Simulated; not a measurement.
# What other settings do to the phonons of BeInCl3 (model cell, started as cubic perovskite with Be in the octahedra)

Aim: a phonon run on BeInCl3 (model cell, started as cubic perovskite with Be in the octahedra) at the usual settings, then tests of other inputs against it.

Program: an electronic-structure code. Level of theory: DFT PBEsol, scalar-relativistic, plane waves, PAW; PAW set soft_1. Results are calculated unless marked as measured.

The structure was built from a prototype and need not be the compound's stable phase.

## Step 1: The structure

It takes space group Pm-3m (No. 221, cubic). The conventional cell has a = 4.586 Å, b = 4.586 Å, c = 4.586 Å, α = 90.00°, β = 90.00°, γ = 90.00°. Nearest to In lie 12 Cl at 3.24 Å. Be has 6 Cl at 2.29 Å nearest. Cl has 2 Be at 2.29 Å nearest. Farther neighbours and most contacts between anions are not listed.

## Step 2: Modes at Γ

The cell comes from relaxations at this level that are not shown. The zone centre comes first: it holds the modes that light can see, as far as symmetry allows. The response to a homogeneous field gives the Born charges and the dielectric tensor.

The input, input.yaml:

```yaml
crystal:
  lattice:
    - [4.5855703072, 0.0, 0.0]
    - [0.0, 4.5855703072, 0.0]
    - [0.0, 0.0, 4.5855703072]
  atoms:
    - { symbol: In, position: [0.0, 0.0, 0.0] }
    - { symbol: Be, position: [0.5, 0.5, 0.5] }
    - { symbol: Cl, position: [0.5, 0.5, 0.0] }
    - { symbol: Cl, position: [0.5, 0.0, 0.5] }
    - { symbol: Cl, position: [0.0, 0.5, 0.5] }
kpoints:
  mp_grid: { grid: [8, 8, 8] }
hamiltonian:
  xc: pbesol
  pseudopotentials: { kind: paw, paw: { folder: soft_1 }, xc_functional: pbe }
scf:
  occupations: { method: fixed }
output:
  eigenvalues: true
phonons:
  method: dfpt
  dielectric: true
  rigid_motions: translations
```

Run with:

```console
> dft run input.yaml --threads 4 --pin off --max-ram 16384MiB --backend cpu --events-out ev --progress --plain --runs-dir out
```

Numbers of over 12 decimals in the logs are rounded to 6 here.

Output:

```text
Engine: dft, aarch64-unknown-linux-gnu
Pseudopotentials: kind: paw
Pseudopotential: In, paw, valence charge 13, recommended cutoff 420 eV (normal), soft_1/In.paw
Pseudopotential: Be, paw, valence charge 2, recommended cutoff 420 eV (normal), soft_1/Be.paw
Pseudopotential: Cl, paw, valence charge 7, recommended cutoff 420 eV (normal), soft_1/Cl.paw
Functional definition: PBEsol
  exchange = pbesol_x
  correlation = pbesol_c
Crystal: 5 atoms, lattice volume = 96.423 Å³
Basis set: ecut = 420 eV, 1863 PW (Γ), exchange–correlation on 64×64×64 points (8 copies of the dense FFT grid, shifted against one another)
Bands: 23, of which v1, the nominal top of the filled ones, is band 18 counted from 1 (17 counted from 0)
Symmetry: 48 space group operations
k-points: 170 of 512 (irreducible under 2 space group operations, time reversal used)
Non-local potential: In, projectors of the file, l = 0: 2, l = 1: 2, l = 2: 2, l = 3: 1
Non-local potential: Be, projectors of the file, l = 0: 2, l = 1: 2, l = 2: 1
Non-local potential: Cl, projectors of the file, l = 0: 2, l = 1: 2, l = 2: 1
PAW form: soft (Blöchl's): semilocal exchange-correlation on the pseudo side does not see the compensation charge
PAW frozen core: In, regenerated for the run's functional, and the local potential with it (the file was generated under x = pbe(κ = 0.804, μ = 0.219515), c = pbe(β = 0.066725))
PAW frozen core: Be, regenerated for the run's functional, and the local potential with it (the file was generated under x = pbe(κ = 0.804, μ = 0.219515), c = pbe(β = 0.066725))
PAW frozen core: Cl, regenerated for the run's functional, and the local potential with it (the file was generated under x = pbe(κ = 0.804, μ = 0.219515), c = pbe(β = 0.066725))
PAW one-centre angular grid: In, 590 points (default); XC on 64 Gauss nodes
PAW one-centre angular grid: Be, 110 points (default); XC on 64 Gauss nodes
PAW one-centre angular grid: Cl, 110 points (default); XC on 64 Gauss nodes
Initial density: superposition of atomic densities (chi_scale 0.1, normalization cell, long waves kept (reshape's long-wave potential 0.03 eV rms))
Initial wavefunctions: pseudopotential atomic-orbital guess
Functional: x = pbesol(κ = 0.804, μ = 0.123457), c = pbesol(β = 0.046)
SCF iter   1: F=—  HF=-8804.334377 eV  |F-HF|=—  |Δ(HF+E_count)|=         —  Δρ=4.13e-2  dr2=3.24e0  ethr=3.10e-3  ⟨swp⟩=4.6  Hψ=16366  notcnv=0  defer=379
preconditioner: auto → Resta (q_TF=auto, 2.315 Å⁻¹)  ε∞=3.9  [insulator: Δε(μ)=2.403 eV  Ē_g=13.379 eV  n_scr=18 (ndim 8)  ℏωp=22.7 eV  f_vac=0.000  ε∞_Penn≈3.9]
SCF iter   2: F=—  HF=-8803.149922 eV  |F-HF|=—  |Δ(HF+E_count)|=    1.18e0  Δρ=1.56e-2  dr2=6.53e-1  ethr=3.10e-3  ⟨swp⟩=3.0  Hψ=9204  notcnv=0  defer=416
SCF iter   3: F=—  HF=-8802.867635 eV  |F-HF|=—  |Δ(HF+E_count)|=   2.82e-1  Δρ=4.57e-3  dr2=5.08e-2  ethr=1.81e-3  ⟨swp⟩=3.1  Hψ=7944  notcnv=0  defer=462
SCF iter   4: F=—  HF=-8802.843383 eV  |F-HF|=—  |Δ(HF+E_count)|=   2.43e-2  Δρ=6.68e-4  dr2=4.39e-4  ethr=1.41e-4  ⟨swp⟩=3.3  Hψ=7495  notcnv=0  defer=503
SCF iter   5: F=—  HF=-8802.843535 eV  |F-HF|=—  |Δ(HF+E_count)|=   1.52e-4  Δρ=1.39e-4  dr2=1.61e-5  ethr=1.22e-6  ⟨swp⟩=2.0  Hψ=6960  notcnv=0  defer=504
SCF iter   6: F=—  HF=-8802.843539 eV  |F-HF|=—  |Δ(HF+E_count)|=   3.88e-6  Δρ=3.12e-5  dr2=9.44e-7  ethr=4.48e-8  ⟨swp⟩=2.1  Hψ=6266  notcnv=0  defer=467
SCF iter   7: F=—  HF=-8802.843536 eV  |F-HF|=—  |Δ(HF+E_count)|=   2.28e-6  Δρ=6.31e-6  dr2=3.59e-8  ethr=2.62e-9  ⟨swp⟩=2.0  Hψ=6765  notcnv=0  defer=401
SCF iter   8: F=—  HF=-8802.843536 eV  |F-HF|=—  |Δ(HF+E_count)|=   2.38e-8  Δρ=1.14e-6  dr2=1.53e-9  ethr=9.98e-11  ⟨swp⟩=2.1  Hψ=5886  notcnv=0  defer=401
SCF iter   9: F=-8802.843536 eV  HF=-8802.843536 eV  |F-HF|=6.00e-11  |Δ(HF+E_count)|=   1.68e-9  Δρ=2.35e-7  dr2=6.04e-11  ethr=1.00e-12  ⟨swp⟩=14.3  Hψ=30637  notcnv=0
SCF 1 converged in 9 iterations: F = -8802.843536 eV  dr2 = 6.04e-11
  greatest PAW one-centre occupation: 0.984 electrons in one spin orbital (limit 2), on the In atom at site 0 (counted from 0), in its partial waves of l = 2
DFPT response loops at Γ: preconditioner auto → Resta (q_TF=auto, 2.315 Å⁻¹)  ε∞=6.0 (no band partly filled); β = 1.00, the filter's whole step (`scf.mixing.beta` (0.50) is not read by the response loops at its default; to damp them type it under 1.00, their step now; it binds the ground state too); Broyden in place of MSR1
── the response to a field inside a basis, on 8×8×8 k-points: an SCF that follows is theirs, and a resumed run solves both again ──
Bands: 19, of which v1, the nominal top of the filled ones, is band 18 counted from 1 (17 counted from 0)
k-points: 20 of 512
Initial density: handed on by an earlier stage of this run
Initial wavefunctions: pseudopotential atomic-orbital guess (no wavefunctions were taken with the density)
Eigensolver: Dense (20 Hₖ)
SCF iter   1: F=—  HF=-8802.833990 eV  |F-HF|=—  |Δ(HF+E_count)|=         —  Δρ=1.18e-4  dr2=2.37e-6  ethr=1.00e-1
preconditioner: auto → Resta (q_TF=auto, 2.315 Å⁻¹)  ε∞=5.1  [insulator: Δε(μ)=2.023 eV  Ē_g=11.267 eV  n_scr=18 (ndim 8)  ℏωp=22.7 eV  f_vac=0.000  ε∞_Penn≈5.1]
SCF iter   2: F=—  HF=-8802.833992 eV  |F-HF|=—  |Δ(HF+E_count)|=   2.20e-6  Δρ=6.17e-5  dr2=6.86e-7  ethr=6.58e-9
SCF iter   3: F=-8802.833993 eV  HF=-8802.833993 eV  |F-HF|=1.64e-8  |Δ(HF+E_count)|=   1.05e-6  Δρ=8.35e-6  dr2=1.78e-8  ethr=1.90e-9
SCF 1 converged in 3 iterations: F = -8802.833993 eV  dr2 = 1.78e-8
DFPT response loops at Γ: preconditioner auto → none (the input reference at scf.mixing.eps_inf says where Resta's filter doesn't serve); β = 0.50; Broyden in place of MSR1
SCF converged after 9 iterations
Free energy (F): -8802.843536 eV
Harris-Foulkes:  -8802.843536 eV  (|F-HF|=6.00e-11)
Internal energy: -8802.843536 eV  (E = F + TS)
E sigma→0 (E₀):  -8802.843536 eV
Fermi energy:    6.109760 eV
--- Per-component energies (eV) ---
  E_band       = -63.806075
  E_kinetic    = 690.633995
  E_local      = -1663.437676  (includes V_loc(G=0)·N_el)
  E_nonlocal   = 426.546001
  E_hartree    = 609.723456
  E_xc         = -482.526351
  E_vxc        = -459.950006  (∫ρ·V_xc dr)
  E_paw        = -6112.304245  (= ΣΔE_a)
  E_vpaw       = -277.045721  (= ΣTr[D̂ρ^β])
  E_aug_tail   = 0.000440  (compensation charges beyond the density's cutoff)
  E_ewald      = -2271.959888
  E_core_change = 0.480731  (= ΣΔE_core)
  E_smearing   = -0.000000  (= −TS)
  E_closure    = 0.000000  (closes the sum)
  Σ components = -8802.843536   (vs F -8802.843536, Δ=0.00e0)
--- Band table (eV; the first three rows and the last of 170) ---
  k-point 0: bands = [... 14 lower, 3.8311, 4.0832, 4.0832, 4.0832, 7.7988, 12.6135, 12.6135, 12.6259, ... 1 higher]
  k-point 1: bands = [... 14 lower, 3.7797, 4.0457, 4.0457, 4.3765, 8.0911, 11.5942, 12.1507, 12.1507, ... 1 higher]
  k-point 2: bands = [... 14 lower, 3.6606, 4.0575, 4.0575, 4.9801, 8.8317, 10.4507, 11.6444, 11.6444, ... 1 higher]
  k-point 169: bands = [... 14 lower, 3.9738, 4.9701, 4.9701, 4.9701, 10.1346, 10.1346, 10.1346, 12.3886, ... 1 higher]
--- Phonons (Γ-DFPT): 4 representative perturbations + reference, on 170 of 512 k-points (Σ response iterations 12) ---
  k mesh reduced under 2 symmetry operations, with k and −k counted as one. Each operation leaves every solved perturbation unchanged. A smaller set is not considered because the run solves the response to a homogeneous field
  ASR residual: 1.590e-4 → 0.000e0 eV/Å²; symmetrization residual: 2.283e-6 eV/Å²
  ASR residual per site (eV/Å²): 5.07e-6 1.59e-4 1.45e-5 1.45e-5 1.45e-5
  Γ frequencies (cm⁻¹): -289.11 -289.11 -289.11 0.00 0.00 0.00 62.47 62.47 62.47 146.48 146.48 146.48 221.18 221.18 221.18
  ε∞ (high-frequency dielectric tensor):
        5.728969    -0.000000     0.000000
       -0.000000     5.728969     0.000000
        0.000000     0.000000     5.728969
  softest optical mode at Γ: -289.11 cm⁻¹; the repairs (sum rule, projections) moved no ω² at Γ by more than (2.41 cm⁻¹)²
  Born effective charges Z* (e; rows j = field, columns β = displacement):
    site 0:
         2.40619    0.00000   -0.00000
         0.00000    2.40619    0.00000
         0.00000   -0.00000    2.40619
    site 1:
         2.81818   -0.00000    0.00000
        -0.00000    2.81818    0.00000
        -0.00000   -0.00000    2.81818
    site 2:
        -1.38446    0.00000    0.00000
        -0.00000   -1.38446    0.00000
         0.00000    0.00000   -2.45545
    site 3:
        -1.38446    0.00000   -0.00000
         0.00000   -2.45545    0.00000
         0.00000   -0.00000   -1.38446
    site 4:
        -2.45545   -0.00000   -0.00000
        -0.00000   -1.38446    0.00000
         0.00000   -0.00000   -1.38446
  Z* charge neutrality: 2.763e-3 e pre-enforcement
  solved inside a basis spanned on kpoints, on 8×8×8 k-points, its susceptibility summed on 12×12×12: ε∞ is read to err by 1.6e-2, Z* by 1.5e-2 e (field_mesh: kpoints solves on kpoints); Z* is corrected for what the basis lacks
  optical modes at Γ without the LO–TO term, one row a degenerate level:
      ω (cm⁻¹)  modes    IR ((D/Å)²/amu)
       -289.11      3            77.7745
         62.47      3             5.6926
        146.48      3             0.0000
        221.18      3             0.2734
  optical modes at Γ + LO–TO along q̂ = [1.0000, 0.0000, 0.0000]:
      ω (cm⁻¹)  modes    IR ((D/Å)²/amu)
       -289.11      2            51.8497
       -116.03      1             5.7889
         62.47      2             3.7951
        146.48      3             0.0000
        195.88      1            16.1292
        221.18      2             0.1823
        228.28      1             5.9955
  optical modes at Γ + LO–TO along q̂ = [0.0000, 1.0000, 0.0000]:
      ω (cm⁻¹)  modes    IR ((D/Å)²/amu)
       -289.11      2            51.8497
       -116.03      1             5.7889
         62.47      2             3.7951
        146.48      3             0.0000
        195.88      1            16.1292
        221.18      2             0.1823
        228.28      1             5.9955
  optical modes at Γ + LO–TO along q̂ = [0.0000, 0.0000, 1.0000]:
      ω (cm⁻¹)  modes    IR ((D/Å)²/amu)
       -289.11      2            51.8497
       -116.03      1             5.7889
         62.47      2             3.7951
        146.48      3             0.0000
        195.88      1            16.1292
        221.18      2             0.1823
        228.28      1             5.9955
```

Run time: 64 s. Hardware: 4 threads of Arm Neoverse V1, shared host; peak memory 1.7 GiB; 4.1 min of CPU time.

Reading the cycles: dr2 is the Hartree energy of the density residual (eV), the measure of convergence; HF is the Harris–Foulkes estimate of the energy, which meets the free energy F at convergence.

This step gave:

- gap on the k-mesh: 1.689 eV
- volume per atom: 19.28 Å³
- sum-rule residual before enforcement: 1.59e-4 eV/Å²
- miss of the charge sum rule: 0.002763 e
- estimated error of the dielectric tensor: 0.01576
- estimated error of the Born charges: 0.01497 e
- point group: m-3m
- highest optical mode at the zone centre (no LO-TO term): 221.2 cm⁻¹
- lowest optical zone-centre mode: -289.1 cm⁻¹
- mean high-frequency dielectric constant: 5.729
- largest Born charge (third of the trace): 2.818 e
- top of the zone-centre spectrum with the field: 228.3 cm⁻¹

Without the LO-TO term. Patterns of degenerate modes are one choice out of their space. The modes at Γ (shares of kinetic energy by element, %) (negative means imaginary):

```csv
mode,frequency (cm⁻¹),symmetry,In %,Be %,Cl %
1,-289.1,T1u,0,88,12
2,-289.1,T1u,0,88,12
3,-289.1,T1u,0,88,12
4,0.0,acoustic,50,4,46
5,0.0,acoustic,50,4,46
6,0.0,acoustic,50,4,46
7,62.5,T1u,50,5,45
8,62.5,T1u,50,5,45
9,62.5,T1u,50,5,45
10,146.5,T2u,0,0,100
11,146.5,T2u,0,0,100
12,146.5,T2u,0,0,100
13,221.2,T1u,0,3,97
14,221.2,T1u,0,3,97
15,221.2,T1u,0,3,97
```

Displacements in mode 1 (-289.1 cm⁻¹), the largest set to 1:
```
In1  0.00  0.00  0.01
Be2  0.00  0.03  1.00
Cl3  0.00  0.00 -0.18
Cl4  0.00  0.00 -0.05
Cl5  0.00  0.00 -0.05
```

Displacements in mode 9 (62.5 cm⁻¹), the largest set to 1:
```
In1 -0.23  0.88  0.25
Be2  0.26 -1.00 -0.29
Cl3  0.22 -0.86 -0.25
Cl4  0.22 -0.87 -0.25
Cl5  0.23 -0.86 -0.25
```

Before it was imposed, the acoustic sum rule was missed by 1.6e-4 eV/Å² and the charge sum rule by 0.0028 e. Small misses are needed for a sound result but don't prove that mesh and cutoff are converged. The lowest optical mode is imaginary, 289.1i cm⁻¹, so the energy falls along it.

## Step 3: The dispersion

Stability and thermal properties need the whole zone. Linear response on a 4×4×4 q mesh gives force constants as far as a supercell of that size would, and the tensors from the zone-centre run are typed in so that the long-range dipole term is interpolated apart.

input.yaml, the sections that differ from step 2:

```yaml
phonons:
  method: dfpt
  qmesh: [4, 4, 4]
  temperatures: { t_max: 1000, t_step: 50 }
  qpath:
    path:
      - [[0.0, 0.0, 0.0], [0.0, 0.5, 0.0], [0.5, 0.5, 0.0], [0.0, 0.0, 0.0], [0.5, 0.5, 0.5], [0.0, 0.5, 0.0]]
      - [[0.5, 0.5, 0.5], [0.5, 0.5, 0.0]]
    npoints: 10
  non_analytic_term:
    high_frequency_dielectric_tensor: [[5.729, 0.0, 0.0], [0.0, 5.729, 0.0], [0.0, 0.0, 5.729]]
    born_effective_charges:
      - { species: In, tensor: [[2.4062, 0.0, 0.0], [0.0, 2.4062, 0.0], [0.0, 0.0, 2.4062]] }
      - { species: Be, tensor: [[2.8182, 0.0, 0.0], [0.0, 2.8182, 0.0], [0.0, 0.0, 2.8182]] }
      - { species: Cl, tensor: [[-1.3845, 0.0, 0.0], [0.0, -1.3845, 0.0], [0.0, 0.0, -2.4555]] }
      - { species: Cl, tensor: [[-1.3845, 0.0, 0.0], [0.0, -2.4555, 0.0], [0.0, 0.0, -1.3845]] }
      - { species: Cl, tensor: [[-2.4555, 0.0, 0.0], [0.0, -1.3845, 0.0], [0.0, 0.0, -1.3845]] }
    source: "zone-centre run at this cell"
# crystal, kpoints, hamiltonian, scf, output: as in step 2
```

Output:

```text
[...]
Crystal: 5 atoms, lattice volume = 96.423 Å³
Basis set: ecut = 420 eV, 1863 PW (Γ), exchange–correlation on 64×64×64 points (8 copies of the dense FFT grid, shifted against one another)
Bands: 23, of which v1, the nominal top of the filled ones, is band 18 counted from 1 (17 counted from 0)
Symmetry: 48 space group operations
k-points: 35 of 512
[...]
SCF iter   1: F=—  HF=-8804.334374 eV  |F-HF|=—  |Δ(HF+E_count)|=         —  Δρ=4.13e-2  dr2=3.24e0  ethr=3.10e-3  ⟨swp⟩=4.7  Hψ=3354  notcnv=0  defer=77
[...]
SCF iter  10: F=-8802.843536 eV  HF=-8802.843536 eV  |F-HF|=1.82e-12  |Δ(HF+E_count)|=  6.73e-11  Δρ=3.01e-8  dr2=6.53e-13  ethr=1.00e-12  ⟨swp⟩=13.1  Hψ=5666  notcnv=0
SCF 1 converged in 10 iterations: F = -8802.843536 eV  dr2 = 6.53e-13
[...]
NSCF: frozen V_eff on 35 k-points
[...]
DFPT response loops at q = (0, 0, 0) (fractional): preconditioner auto → Resta (q_TF=auto, 2.315 Å⁻¹)  ε∞=6.0 (no band partly filled); β = 1.00, the filter's whole step (`scf.mixing.beta` (0.50) is not read by the response loops at its default; to damp them type it under 1.00, their step now; it binds the ground state too); Broyden in place of MSR1
[...]
SCF converged after 10 iterations
Free energy (F): -8802.843536 eV
[...]
Internal energy: -8802.843536 eV  (E = F + TS)
E sigma→0 (E₀):  -8802.843536 eV
Fermi energy:    6.109761 eV
[...]
--- Band table (eV; the first three rows and the last of 35) ---
  k-point 0: bands = [... 14 lower, 3.8311, 4.0832, 4.0832, 4.0832, 7.7988, 12.6135, 12.6135, 12.6259, ... 1 higher]
  k-point 1: bands = [... 14 lower, 3.7797, 4.0457, 4.0457, 4.3765, 8.0911, 11.5942, 12.1507, 12.1507, ... 1 higher]
  k-point 2: bands = [... 14 lower, 3.6606, 4.0575, 4.0575, 4.9801, 8.8317, 10.4507, 11.6444, 11.6444, ... 1 higher]
  k-point 34: bands = [... 14 lower, 3.9738, 4.9701, 4.9701, 4.9701, 10.1346, 10.1346, 10.1346, 12.3886, ... 1 higher]
--- Phonons (Γ-DFPT): 4 representative perturbations + reference (Σ response iterations 12) ---
  ASR residual: 9.110e-5 → 0.000e0 eV/Å²; symmetrization residual: 1.691e-6 eV/Å²
  ASR residual per site (eV/Å²): 1.71e-5 9.11e-5 5.28e-6 5.28e-6 5.28e-6
[...]
--- Phonons (arbitrary-q DFPT): 10 irreducible q on the 4×4×4 mesh ---
  q = [0.0000, 0.0000, 0.0000] (star 1, of the zone-centre solve; hermiticity 1.28e-6, symmetrization 2.39e-12): -289.11 -289.11 -289.11 -0.00 -0.00 0.00 62.47 62.47 62.47 146.48 146.48 146.48 221.18 221.18 221.18
  q = [0.0000, 0.0000, 0.2500] (star 6, 9 solved perturbations in 1560 linear systems a pass and spin channel, the states on 200 of 512 k-point pairs; hermiticity 6.74e-7, symmetrization 1.94e-12): -286.03 -286.03 39.81 39.81 48.13 87.01 87.01 115.10 147.68 147.70 147.70 216.46 220.93 220.93 260.45
[...]
q = [0.0000, 0.2500, -0.5000] (star 12, 15 solved perturbations on 200 of 512 k-point pairs; hermiticity 1.03e-6, symmetrization 3.42e-8): -279.94 -154.90 43.70 45.80 59.49 99.20 134.83 140.77 146.99 149.95 187.34 219.12 222.55 258.15 316.29
[...]
sum rule: each row above includes the acoustic sum rule's correction from the zone centre's row sums; it moved no ω² by more than (1.66 cm⁻¹)²
  mesh force constants: q→R imaginary residual 1.78e-18; ASR residual 9.110e-5 → 0.000e0 eV/Å²; symmetrization residual 1.776e-15 eV/Å²
  interpolated dispersion: 63 rows × 15 modes
  density of states and harmonic sums: on the 16×16×16 q-mesh, interpolated from the force constants of a 4×4×4 supercell (with the dipole–dipole term of supplied tensors)
  largest difference from the sums on the solved wave vectors: F 4.20e-3 eV, S 5.95e-6 and C_V 2.37e-6 eV/K
  zero-point energy: 0.123085 eV/cell   skipped modes (ω ≤ 0): 352, of them read as no rigid motion or as one in doubt: 349 (2.082e0 modes/cell left out, lowest -289.11 cm⁻¹)   left out of the sums: 1.39e-1 of the cell's modes: C_V's classical limit lies that fraction below 3 k_B per atom; for a crystal, a wire or a layer, F and S can be off by more, and a phonons.interpolated_qmesh denser along its periods is the remedy for the sampling
```

Run time: 11 min. Hardware: 4 threads; peak memory 2.6 GiB.

Numbers from this step:

| Item | Value |
| --- | --- |
| sum-rule residual before enforcement | 9.11e-5 eV/Å² |
| lowest frequency on the path | -289.1 cm⁻¹ |
| highest frequency on the path or at a solved wavevector | 360.8 cm⁻¹ |
| lowest mode on the q mesh (acoustic modes at Γ apart) | -289.1 cm⁻¹ |

Frequencies (cm⁻¹) solved at each irreducible wavevector; negative means imaginary. Frequencies by wavevector, by row:

```csv
q in reciprocal lattice units,star,mode 1,mode 2,mode 3,mode 4,mode 13,mode 14,mode 15
0 0 0,1,-289.1,-289.1,-289.1,0,221.2,221.2,221.2
0 0 0.25,6,-286,-286,39.8,39.8,220.9,220.9,260.4
0 0 -0.5,3,-283,-283,44.9,44.9,221.1,221.1,315.2
0 0.25 0.25,12,-283,-179.7,35.5,37.6,219.9,244.7,267.9
0 0.25 -0.5,12,-279.9,-154.9,43.7,45.8,222.6,258.1,316.3
0 -0.5 -0.5,3,-276.9,-99,45.3,45.3,272.4,319,319
0.25 0.25 0.25,8,-176.6,-176.6,31.8,44.7,220.4,258.3,289.6
0.25 0.25 -0.5,12,-173.6,-139,45.3,47.5,244,285.3,328.2
0.25 -0.5 -0.5,6,-155.9,-104.1,48.1,48.1,296.6,339.8,339.8
-0.5 -0.5 -0.5,1,-109.2,-109.2,49.7,49.7,360.8,360.8,360.8
```

Symmetry leaves 10 wavevectors to solve. The lowest mode among them, the acoustic zeros apart, lies at Γ and is imaginary, 289.1i cm⁻¹, so the energy falls along it.

[end of part 1 of 2]

[Logs are printed without paths, hosts, clocks, repeated set-up lines and the standing remarks that a program may print on its own settings, such as how far it seeks lower states.]

[Hosts, paths, dates, database ids (printed as entryN), source tags and the programs' standing remarks are cut or masked in the printed files.]
